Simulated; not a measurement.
# 3-layer 2H-WSSe (2H stacking) in a perpendicular field

What dipole does a perpendicular field induce in the 3-layer 2H-WSSe (2H stacking), and does the gap follow? A positive field points along +c.

Method: plane-wave DFT, PBE-D3(BJ), built-in PAW.

Most raw output is cut from this account.

### Step 1. The structure

The cell holds 9 atoms: 3 Se, 3 W and 3 S. Cell: a = 3.250 Å, b = 3.250 Å, c = 64.814 Å, α = 90.0°, β = 90.0°, γ = 120.0°. Regions: layer 1: 2H-WSSe, 3 atoms (1 Se, 1 W and 1 S); layer 2: 2H-WSSe, 3 atoms (1 Se, 1 W and 1 S); layer 3: 2H-WSSe, 3 atoms (1 Se, 1 W and 1 S). Vacuum lies along c.

### Step 2. Relaxing the slab

The starting cell is a guess, so the in-plane lattice and the atoms are relaxed first, with the slab cut off from its images along the normal.

Contents of input.yaml:

```yaml
crystal:
  lattice:
    - [3.25, 0.0, 0.0]
    - [-1.625, 2.8145825623, 0.0]
    - [0.0, 0.0, 64.8144384241]
  atoms:
    - { symbol: Se, position: [0.3333333333, 0.6666666667, 0.3695164316] }
    - { symbol: W, position: [0.0, 0.0, 0.3989962817] }
    - { symbol: S, position: [0.3333333333, 0.6666666667, 0.4251338664] }
    - { symbol: Se, position: [0.0, 0.0, 0.4721912825] }
    - { symbol: W, position: [0.3333333333, 0.6666666667, 0.5016711327] }
    - { symbol: S, position: [0.0, 0.0, 0.5278087175] }
    - { symbol: Se, position: [0.3333333333, 0.6666666667, 0.5748661336] }
    - { symbol: W, position: [0.0, 0.0, 0.6043459838] }
    - { symbol: S, position: [0.3333333333, 0.6666666667, 0.6304835684] }
  periodic: [true, true, false]
kpoints:
  mp_grid: { grid: [12, 12, 1] }
hamiltonian:
  xc: pbe
  dispersion: d3bj
scf:
  occupations: { method: fermi_dirac, width: 0.05 }
  convergence: { dr2_threshold: 1.0e-09 }
relax:
  f_tol: 0.004
  max_steps: 90
  cell: {}
output:
  write_potential: true
  write_density: true
  volumetric_format: npy
```

Launch:

```bash
$ dft run input.yaml --threads 4 --pin off --max-ram 8192MiB --backend cpu --events-out ev --progress --plain --runs-dir out
```

Elapsed: 19 min, on 4 threads of Intel Xeon at 2.50GHz (Skylake/Cascade Lake), shared host; peak memory 1.6 GiB; 41 min of CPU time.

The steps of the relaxation:

| step | energy less that of the first step (eV) | largest force component (eV/Å) | volume (Å³) |
| --- | --- | --- | --- |
| 1 | 0.0000 | 2.6954 | 592.88 |
| 2 | -1.5111 | 0.9623 | 582.06 |
| 3 | -1.5934 | 0.1102 | 579.85 |
| 4 | -1.6193 | 0.0790 | 580.17 |
| 5 | -1.6208 | 0.0235 | 581.27 |
| 6 | -1.6210 | 0.0541 | 581.08 |
| 7 | -1.6212 | 0.0030 | 580.89 |
| 8* | -1.6206 | 0.0030 | 580.89 |

Relaxation steps marked * repeat the geometry before them on a plane-wave basis chosen anew for their cell, so energy and pressure can jump there.

Forces are held to the 6 operations that the run works with; a distortion that breaks them can't arise in this run.

```
cell as run  before  after  change
      a (Å)   3.250  3.217  -1.0 %
      b (Å)   3.250  3.217  -1.0 %
```

The atoms that moved most (Å, along periodic axes as changes of fractional coordinates times the final cell, across vacuum about the mean position):

```
atom     dx     dy      dz  length
 Se1  0.000  0.000   0.594   0.594
  S9  0.000  0.000  -0.581   0.581
  W8  0.000  0.000  -0.431   0.431
  W2  0.000  0.000   0.403   0.403
  S3  0.000  0.000   0.251   0.251
 Se7  0.000  0.000  -0.238   0.238
 Se4  0.000  0.000   0.180   0.180
  S6  0.000  0.000  -0.166   0.166
```

This step gave:

- energy at zero smearing: -50277.5750 eV

The lattice constant a goes from 3.250 to 3.217 Å.

### Step 3. Atoms held, field 0, start network

A sawtooth potential applies the field, turning back in the middle of the vacuum. With the dipole correction the typed value is the field outside the slab. The induced dipole is small, so the SCF threshold is tight.

The cell differs from the one that the last finished run ended in (c 64.814 → 33.739 Å).

Contents of input.yaml:

```yaml
crystal:
  lattice:
    - [3.2169687175, 0.0, 0.0]
    - [-1.6084843588, 2.7859766325, 0.0]
    - [0.0, 0.0, 33.7390499218]
  atoms:
    - { symbol: Se, position: [0.3333333333, 0.6666666667, 0.2667532139] }
    - { symbol: W, position: [0.0, 0.0, 0.3177118486] }
    - { symbol: S, position: [0.3333333333, 0.6666666667, 0.3634187258] }
    - { symbol: Se, position: [0.0, 0.0, 0.4517152478] }
    - { symbol: W, position: [0.3333333333, 0.6666666667, 0.5026202428] }
    - { symbol: S, position: [0.0, 0.0, 0.5483085172] }
    - { symbol: Se, position: [0.3333333333, 0.6666666667, 0.6365579489] }
    - { symbol: W, position: [0.0, 0.0, 0.6874902512] }
    - { symbol: S, position: [0.3333333333, 0.6666666667, 0.7332467861] }
kpoints:
  mp_grid: { grid: [18, 18, 1] }
  band_path:
    path: [[0, 0, 0], [0.5, 0, 0], [0.33333333, 0.33333333, 0], [0, 0, 0]]
    npoints: 16
hamiltonian:
  xc: pbe
  dispersion: d3bj
scf:
  occupations: { method: fermi_dirac, width: 0.02585 }
  convergence: { dr2_threshold: 1.0e-10 }
efield:
  axis: 3
  dipole_correction: true
  ramp_position: 0.97
  ramp_width: 0.06
  amplitude: 0
output:
  dos: { projected: true, e_range: [-6, 5] }
  write_potential: true
  write_density: true
  volumetric_format: npy
  elf: true
```

Wall time 2.7 min (4 threads); peak memory 1.3 GiB.

Numbers from this step:

* dipole along the normal: -0.1003 e·Å
* gap along the path: 0.3639 eV
* smallest direct gap along the path: 0.5537 eV
* step between the vacuum levels: 2.026 eV
* ionisation energy, upper face: 5.671 eV
* electron affinity, upper face: 5.308 eV
* ionisation energy, lower face: 3.645 eV
* gap, the smaller of path and mesh: 0.3639 eV

Running mean over a fixed 2.7 Å (it still follows the layers) of the planar mean; the ramp of the sawtooth is left out. The electron's electrostatic potential energy less the Fermi level by z:

z (Å), electron's electrostatic potential energy less the Fermi level (eV) and a bar from the least value:
```
        4        3.5 ###########################
        5        3.5 ###########################
        6        3.4 ##########################
        7        2.5 #########################
        8       -1.1 ###################
        9       -5.6 ###########
       10      -11.1 #
       11      -12.0 
       12       -8.7 ######
       13       -2.7 ################
       14       -1.1 ###################
       15       -3.7 ##############
       16       -9.8 ####
       17      -11.2 #
       18       -9.8 ####
       19       -2.9 ################
       20       -0.6 ####################
       21       -2.1 #################
       22       -8.0 #######
       23      -10.3 ###
       24      -10.3 ###
       25       -3.4 ###############
       26        1.7 #######################
       27        5.2 #############################
       28        5.5 ##############################
       29        5.5 ##############################
       30        5.5 ##############################
```

The density of states has structure finer than the step of the table below, so its rows give means over 0.25 eV, whole bins alone (the curve runs from -6 to 2.19 eV). Peaks (eV: height): -5.390: 11.4, -4.480: 13.0, -2.770: 14.0, -2.360: 11.7, -2.250: 13.3, 1.990: 11.1, 2.050: 11.6.

The density of states by energy, zero at the Fermi level of the run, which the smearing sets inside the gap; means over each step:

| energy (eV) | density of states (states/eV a cell) |
| --- | --- |
| -5.75 | 7.69 |
| -5.50 | 6.55 |
| -5.25 | 5.54 |
| -5.00 | 6.25 |
| -4.75 | 6.54 |
| -4.50 | 8.02 |
| -4.25 | 7.39 |
| -4.00 | 5.35 |
| -3.75 | 7.62 |
| -3.50 | 9.15 |
| -3.25 | 6.64 |
| -3.00 | 7.49 |
| -2.75 | 7.17 |
| -2.50 | 6.75 |
| -2.25 | 9.10 |
| -2.00 | 6.17 |
| -1.75 | 5.93 |
| -1.50 | 4.79 |
| -1.25 | 3.06 |
| -1.00 | 3.83 |
| -0.75 | 2.50 |
| -0.50 | 1.22 |
| -0.25 | 0.452 |
| 0.00 | 0 |
| 0.25 | 1.05 |
| 0.50 | 2.78 |
| 0.75 | 2.23 |
| 1.00 | 5.73 |
| 1.25 | 6.29 |
| 1.50 | 6.84 |
| 1.75 | 8.87 |
| 2.00 | 9.05 |

Projected DOS per atom over height of the atomic layer and energy from the Fermi level. Layers: Se W S Se W S Se W S from below.

Ten even steps from '_' (0.00 states/eV) to '@' (2.70 states/eV), each cell a mean:
```
..==..::@@::..==__
..##..::%%....--__
::@@::..==________
::**..__..________
::++______________
__________________
__________________
______________--..
________..__..**::
______..==........
__::__..++::==--::
..++..::::..==::--
..--..==--::==::--
--::..==::--..----
==--::--::--..::::
++::==::------====
..::::..--::......
::::::::----::----
::----::::::------
::::--::----......
....::::::--::::::
------....::----::
```
Columns: height of the atomic layer (Å) from 9 to 24.7 (not evenly spaced); rows upwards: energy from the Fermi level (eV) from -5.96 to 2.14.

The electronic bands at the labelled points (eV, zero at the Fermi level of the run, which the smearing sets inside the gap):

```csv
point,band 51,band 52,band 53,band 54,band 55,band 56,band 57,band 58
Γ,-1.46,-1.29,-0.75,-0.16,1.41,1.41,1.68,1.68
halfway,-2.00,-1.80,-1.69,-1.10,0.49,0.99,1.18,1.62
M,-1.88,-1.87,-1.21,-1.19,1.21,1.47,1.85,2.13
halfway,-2.45,-1.92,-1.29,-0.62,0.89,1.51,1.78,1.92
K,-2.63,-1.56,-0.93,-0.27,0.29,0.92,1.34,1.58
halfway,-2.26,-1.69,-1.63,-0.97,0.20,0.86,1.08,1.42
Γ,-1.46,-1.29,-0.75,-0.16,1.41,1.41,1.68,1.68
```

Electrostatic potential energy in the ca plane at fractional y = 0.667, with atoms of Se and S and W within 0.2 Å of it. With pseudopotentials it is smooth inside the atoms' cores, unlike the true potential.

Values in eV, 5 rows by 16 columns, each cell a mean:
```
 10  10  10   9   9   9   8   5  -6  -7   6   8   6  -5   3   4
 10  10  10   9   9   9   5  -2  -2  -3   0   7   7   0   0  -6
 10  10  10   9   9   9  -5 -11  -1  -2 -29  -3   8   6 -18 -37
 10  10  10   9   9   9  -6  -7  -2  -3 -30  -7   9   7 -22 -39
 10  10  10   9   9   9   1  -9  -1  -1 -10   4   8   3  -6 -19
```
Columns run along c (16.0 Å, from fractional 0.06 to 0.53 of the cell; values clipped at the 3rd and 97th percentile), rows up along a (3.2 Å). Atoms in or near the plane, at fractional coordinates: Se at (0.27, 0.33), S at (0.36, 0.33), W at (0.50, 0.33).

Valence density in the ca plane at fractional y = 0.667, with atoms of Se and S and W within 0.2 Å of it. It is the smooth field of the valence electrons, not physical close to the nuclei.

Ten steps, logarithmic in the rise over the least value, from '0' (0 e/Å³) to '9' (24 e/Å³), each cell a mean:
```
00000000000000000001111232211100000122221111
00000000000000000001111233211100001122221111
00000000000000000012222222222211000112222222
00000000000000000135532111233332000011124554
00000000000000001259963111233232100001135666
00000000000000001269963211232232100001136666
00000000000000000236642111233332100011124554
00000000000000000112222222222211000112222332
```
Columns run along c (16.0 Å, from fractional 0.06 to 0.53 of the cell), rows up along a (3.2 Å). Atoms in or near the plane, at fractional coordinates: Se at (0.27, 0.33), S at (0.36, 0.33), W at (0.50, 0.33).

ELF in the ca plane at fractional y = 0.667, with atoms of Se and S and W within 0.2 Å of it. It is the smooth field of the valence electrons, not physical close to the nuclei.

Ten even steps from '0' (0.00) to '9' (0.91), each cell a mean:
```
00000000000012334312321332100367777533357887
00000000000001233212321222100378777533357888
00000000001356777632224677630146776323236776
00000000024789877763237888982013443356633442
00000000136899734763247525995000122563662210
00000000136899723663247415995000122562563210
00000000025799877763247878983012343367643432
00000000001467777642225788740146665323335665
```
Columns run along c (16.0 Å, from fractional 0.10 to 0.58 of the cell), rows up along a (3.2 Å). Atoms in or near the plane, at fractional coordinates: Se at (0.27, 0.33), S at (0.36, 0.33), W at (0.50, 0.33).

The gap is 0.36 eV, with the valence edge 5.67 eV and the conduction edge 5.31 eV under the upper vacuum level. Spin-orbit coupling, left out in this run, matters for the bands of elements this heavy.

### Step 4. Single point, field 0.05 V/Å

input.yaml: that of step 3 with these lines changed.

```diff
@@ -31,5 +31,4 @@
   ramp_width: 0.06
-  amplitude: 0
+  amplitude: 0.05
 output:
-  dos: { projected: true, e_range: [-6, 5] }
   write_potential: true
@@ -37,2 +36 @@
   volumetric_format: npy
-  elf: true
```

Run time: 3.4 min. Hardware: 4 threads; peak memory 1.2 GiB; 7.9 min of CPU time.

The dipole is -0.0602 e·Å, 0.0401 e·Å from its value without field, and the gap 0.292 eV.

### Step 5. Single point, field -0.05 V/Å

input.yaml: that of step 4 with these lines changed.

```diff
@@ -31,3 +31,3 @@
   ramp_width: 0.06
-  amplitude: 0.05
+  amplitude: -0.05
 output:
```

Run time: 3.2 min. Hardware: 4 threads; peak memory 1.2 GiB.

The dipole is -0.140 e·Å, -0.0401 e·Å from its value without field, and the gap 0.435 eV.

### Step 6. Atoms held, field 0.1 V/Å

input.yaml: that of step 5 with these lines changed.

```diff
@@ -29,5 +29,5 @@
   dipole_correction: true
-  ramp_position: 0.97
-  ramp_width: 0.06
-  amplitude: -0.05
+  ramp_position: 0.963
+  ramp_width: 0.0697
+  amplitude: 0.1
 output:
```

Wall time 3.2 min (4 threads); peak memory 1.2 GiB.

The dipole is -0.0198 e·Å, 0.0806 e·Å from its value without field, and the gap 0.224 eV.

### Step 7. Single point, field -0.1 V/Å

input.yaml: that of step 6 with these lines changed.

```diff
@@ -31,3 +31,3 @@
   ramp_width: 0.0697
-  amplitude: 0.1
+  amplitude: -0.1
 output:
```

Wall time 3.5 min (4 threads); peak memory 1.2 GiB.

The dipole is -0.180 e·Å, -0.0801 e·Å from its value without field, and the gap 0.505 eV.

### Step 8. Single point, field 0.2 V/Å

input.yaml: that of step 7 with these lines changed.

```diff
@@ -31,3 +31,3 @@
   ramp_width: 0.0697
-  amplitude: -0.1
+  amplitude: 0.2
 output:
```

It took 3.3 min on 4 threads; peak memory 1.2 GiB; 8.1 min of CPU time.

The dipole is 0.0633 e·Å, 0.164 e·Å from its value without field, and the gap 0.119 eV.

### Step 9. Single point, field -0.2 V/Å

input.yaml: that of step 8 with these lines changed.

```diff
@@ -31,3 +31,3 @@
   ramp_width: 0.0697
-  amplitude: 0.2
+  amplitude: -0.2
 output:
```

Wall time 2.9 min (4 threads); peak memory 1.2 GiB.

The dipole is -0.260 e·Å, -0.160 e·Å from its value without field, and the gap 0.638 eV.

### Step 10. Atoms held, field 0.3 V/Å

input.yaml: that of step 9 with these lines changed.

```diff
@@ -29,5 +29,5 @@
   dipole_correction: true
-  ramp_position: 0.963
-  ramp_width: 0.0697
-  amplitude: -0.2
+  ramp_position: 0.9608
+  ramp_width: 0.0739
+  amplitude: 0.3
 output:
```

Elapsed: 3.4 min, on 4 threads; peak memory 1.2 GiB; 8.2 min of CPU time.

The dipole is 0.149 e·Å, 0.250 e·Å from its value without field, and the gap 0.061 eV.

### Step 11. Atoms held, field -0.3 V/Å

input.yaml: that of step 10 with these lines changed.

```diff
@@ -31,3 +31,3 @@
   ramp_width: 0.0739
-  amplitude: 0.3
+  amplitude: -0.3
 output:
```

Wall time 3.4 min (4 threads); peak memory 1.2 GiB.

The dipole is -0.340 e·Å, -0.240 e·Å from its value without field, and the gap 0.761 eV.

### Step 12. Atoms held, field 0.4 V/Å

input.yaml: that of step 11 with these lines changed.

```diff
@@ -29,5 +29,5 @@
   dipole_correction: true
-  ramp_position: 0.9608
-  ramp_width: 0.0739
-  amplitude: -0.3
+  ramp_position: 0.9333
+  ramp_width: 0.1289
+  amplitude: 0.4
 output:
```

It took 3.7 min on 4 threads; peak memory 1.2 GiB.

The dipole is 0.237 e·Å, 0.337 e·Å from its value without field.

[end of part 1 of 2]

[Logs are printed without paths, hosts, clocks, repeated set-up lines and the standing remarks that a program may print on its own settings, such as how far it seeks lower states.]

[Hosts, paths, dates, database ids (printed as entryN), source tags and the programs' standing remarks are cut or masked in the printed files.]

[Maps of the electrostatic potential energy from the program leave out the sawtooth potential of an applied field or a dipole correction, so their vacuum need not be flat; planar profiles and work functions include it.]

[The density of states shown here was stored with 400 of the rows of the run's finer table, so its peaks can read low, often by over a quarter, or be missed, and its means over a window can be off by a tenth or more.]
